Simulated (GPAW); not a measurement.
## A GW run on CaSe (honeycomb monolayer) in GPAW, with inputs changed

What do changed inputs do to GW on CaSe (honeycomb monolayer)?

Main program and level: GPAW 26.7.0; LDA and many-body steps on it, plane waves.

## (1) The structure

The cell holds 2 atoms: 1 Ca and 1 Se. Cell: a = 4.683 Å, b = 4.683 Å, c = 11.400 Å, α = 90.0°, β = 90.0°, γ = 120.0°. Vacuum lies along c.

As a file:

```xyz
2
Lattice="4.6831 0.0000 0.0000 -2.3416 4.0557 0.0000 0.0000 0.0000 11.4000" Properties=species:S:1:pos:R:3
Ca    0.0000    2.7038    5.6868
Se    2.3416    1.3519    5.7135
```

The structure was relaxed with LDA. The runs that relaxed it are not among those shown.

## (2) Base

This step: GPAW 26.7.0; G0W0 on LDA, plane waves, PAW.

G0W0 replaces the xc potential by the self-energy, built once from these orbitals. Only a window of levels is corrected, while the sums run over the empty bands that the input names.

File run.py:

```python
import json
import numpy as np
from gpaw.mpi import world
from gpaw.response.g0w0 import G0W0

gw = G0W0('full.gpw',
    filename='gw',
    kpts=[0, 4],
    bands=(6, 10),
    ecut=24,
    nbands=57,
    truncation='2D',
    integrate_gamma='sphere',
    q0_correction=True,
    frequencies={'type': 'nonlinear', 'domega0': 0.15, 'omega2': 15.0},
    eta=0.1,
    nblocksmax=True)
gw.calculate()
res = {mode: {k: v for k, v in r.items() if k != 'sigma_eskwn'}
       for mode, r in gw.all_results.items()}

if world.rank == 0:
    with open('result.json', 'w') as f:
        json.dump(res, f, default=lambda x: x.tolist())
```

Command:

```
$ mpirun -n 8 gpaw python run.py
```

Numbers of over 12 decimals in the logs are rounded to 6 here.

Log:

```text
Using integrator: PointIntegrator
NonLinearFrequencyDescriptor(from 0.000 to 62.662 eV, 154 points)
Nonperiodic BCs:  [False False  True]
Using integrator: PointIntegrator
NonLinearFrequencyDescriptor(from 0.000 to 62.662 eV, 154 points)
Nonperiodic BCs:  [False False  True]
Applying analytical 2D correction to W:
    Evaluating Gamma point contribution to W on a 15x15x1 grid
  ___  _ _ _
 |   || | | |
 | | || | | |
 |__ ||_____|
 |___|

BZ k-points: Symmetries present (total): 6

  [... matrices ...]
36 k-points: 6 x 6 x 1 Monkhorst-Pack grid + [1/12,1/12,0.000000]
7 k-points in the irreducible part of the Brillouin zone
       k-points in crystal coordinates                weights
   0:     0.00000000    0.00000000    0.00000000          1/36
   1:     0.16666667    0.00000000    0.00000000          6/36
   2:     0.33333333   -0.16666667    0.00000000          6/36
   3:     0.33333333    0.00000000    0.00000000          6/36
   4:     0.33333333    0.33333333    0.00000000          2/36
   5:     0.50000000    0.33333333    0.00000000         12/36
   6:     0.50000000    0.50000000    0.00000000          3/36

Distributing spins, k-points and bands (1 x 2 x 4) over 1 process
Number of blocks: 8

Quasi particle states:
k-points (IBZ indices): [0, 4]
Band range: (6, 10)
  [... matrices ...]
Computational parameters:
Plane wave cut-off: 24 eV
Number of bands: 57
Coulomb cutoff: 2D
Broadening: 0.1 eV

fxc modes: GW
Kernel: RPA
Using full-frequency real axis integration
Summing all q:

Calculating screened Coulomb potential
2D Coulomb truncation
NonLinearFrequencyDescriptor(from 0.000 to 62.662 eV, 154 points)
Removing empty qpoint cache files...

Calculating chi0 body with:
    Ground state adapter containing:
    Number of spins: 1
    Number of kpoints: 36
    Number of irreducible kpoints: 7
    Number of completely occupied states: 8
    Number of partially occupied states: 8
    Occupied states memory: 3.9375 M / cpu

    Linear response parametrization:
    q_c: [1.3877787807814457e-17, 1.3877787807814457e-17, 0.0]
    Number of frequency points: 154
    Planewave cutoff: 24.0
    Number of bands: 57
    Number of planewaves: 51
    Broadening (eta): 0.1
    comm.size: 8
    kncomm.size: 1
    blockcomm.size: 8

    Memory estimate of potentially large arrays:
        chi0_wGG: 0.763996 M / cpu
Integrating chi0 body.

Symmetries of q_c:
    Direct symmetries (Uq -> q): 6
    Indirect symmetries (TUq -> q): 6
In total 12 allowed symmetries.

  [... matrices ...]
7 groups of equivalent kpoints. 80.555556% reduction.

Integral kind: spectral function
Integrating chi0 head and wings.

Symmetries of q_c:
    Direct symmetries (Uq -> q): 6
    Indirect symmetries (TUq -> q): 6
In total 12 allowed symmetries.

  [... matrices ...]
7 groups of equivalent kpoints. 80.555556% reduction.

Integral kind: spectral function wings

Calculating chi0 body with:
    Ground state adapter containing:
    Number of spins: 1
    Number of kpoints: 36
    Number of irreducible kpoints: 7
    Number of completely occupied states: 8
    Number of partially occupied states: 8
[... the further q-points ...]

Results:
f:      Occupation numbers
eps:     KS-eigenvalues [eV]
vxc:     KS vxc [eV]
exx:     Exact exchange [eV]
sigma:   Self-energies [eV]
dsigma:  Self-energy derivatives
Z:       Renormalization factors
qp:      QP-energies [eV]

k-point 0 (0): (0.000, 0.000, 0.000)                GW
band       f     eps     vxc     exx   sigma  dsigma       Z      qp
                                                                   GW
   6   1.000  -3.796 -14.434 -17.071   1.800  -0.287   0.777  -4.446
   7   1.000  -3.432 -11.933 -14.916   1.540  -0.291   0.775  -4.550
   8   0.000  -0.280  -6.360  -2.853  -1.966  -0.184   0.845   1.023
   9   0.000   1.737 -11.291  -5.859  -2.446  -0.249   0.801   4.128

k-point 1 (4): (0.333, 0.333, 0.000)                GW
band       f     eps     vxc     exx   sigma  dsigma       Z      qp
                                                                   GW
   6   1.000  -3.804 -13.411 -16.457   1.788  -0.280   0.781  -4.787
   7   1.000  -3.271 -12.866 -15.595   1.533  -0.275   0.784  -4.210
   8   0.000   0.565 -12.874  -7.082  -2.361  -0.250   0.800   3.311
   9   0.000   0.824 -11.309  -5.550  -2.546  -0.246   0.803   3.402
```

Run time: 54 s. Hardware: 8 MPI ranks of Arm Neoverse V1, shared host; peak memory 2.9 GiB; 5.2 min of CPU time.

This step gave:

```yaml
g0w0_gap_on_the_points_computed: 5.232 eV
least_direct_g0w0_gap_on_the_computed_points: 5.469 eV
z_at_the_valence_top: 0.7843
z_at_the_conduction_bottom: 0.8445
starting_gap_on_the_mesh: 2.992 eV
k_of_the_valence_top: 0.3333, 0.3333, 0
k_of_the_conduction_bottom: 0, 0, 0
```

The gap on the mesh goes from 2.99 eV to 5.23 eV, a correction of +2.24 eV.

## (3) Bands and relbands together

Changes to run.py since step 2:

```diff
@@ -9,4 +9,4 @@
     bands=(6, 10),
-    ecut=24,
-    nbands=57,
+    ecut=32,
+    nbands=89,
     truncation='2D',
@@ -16,3 +16,4 @@
     eta=0.1,
-    nblocksmax=True)
+    nblocksmax=True,
+    relbands=(-1, 1))
 gw.calculate()
```

Command:

```
$ mpirun -n 8 gpaw python run.py
```

Log:

```text
Using integrator: PointIntegrator
NonLinearFrequencyDescriptor(from 0.000 to 71.162 eV, 161 points)
Nonperiodic BCs:  [False False  True]
Using integrator: PointIntegrator
NonLinearFrequencyDescriptor(from 0.000 to 71.162 eV, 161 points)
Nonperiodic BCs:  [False False  True]

--- the script ended with ---
ValueError: Use bands or relbands!
```

Run time: 13 s. Hardware: 8 MPI ranks; peak memory 1.5 GiB.

The run stopped with an error after 13 s.

The program's words: ValueError: Use bands or relbands!

The fault put into this input: bands and relbands together.

## (4) The runs together

Times are wall times on 8 MPI ranks of Arm Neoverse V1, shared host. The host was busy with other work, so they are no guide to cost.

```csv
run,mesh,bands,screening cutoff (eV),DFT gap (eV),gap on the mesh (eV),direct (eV),time
base,6×6×1,57,24,2.992,5.232,5.469,54 s
```

## (5) Results

```yaml
base: 5.232 eV
known_limits: not at the basis limit; no spin-orbit coupling
```

**Reading.** Bands and cutoff are finite, so the gap is not at the basis limit. The miss can reach some tenths of an eV and take either sign; the mesh is an error of its own. These stock PAW sets were not made for GW; the filled d or f shell of Se lies in the frozen core, which bears on start and correction. In the G0W0 run levels were corrected at 2 k points alone, so a gap called «on the mesh» is the least over those, and an edge elsewhere would be missed. Mesh or cutoff lie under what a gap needs, so these runs test behaviour and cost; their gaps are not to be quoted. The many-body steps are scalar-relativistic: spin-orbit coupling is not in them.

[Paths, hosts, dates, memory and timing lines, banners, echoed tables and standing remarks are left out of the program output.]

[Logs are printed without paths, hosts, clocks, repeated set-up lines and the standing remarks that a program may print on its own settings, such as how far it seeks lower states.]

[Runs of the session that timed out or met a known fault of the program may be left out.]

[Hosts, paths, dates, database ids (printed as entryN), source tags and the programs' standing remarks are cut or masked in the printed files.]
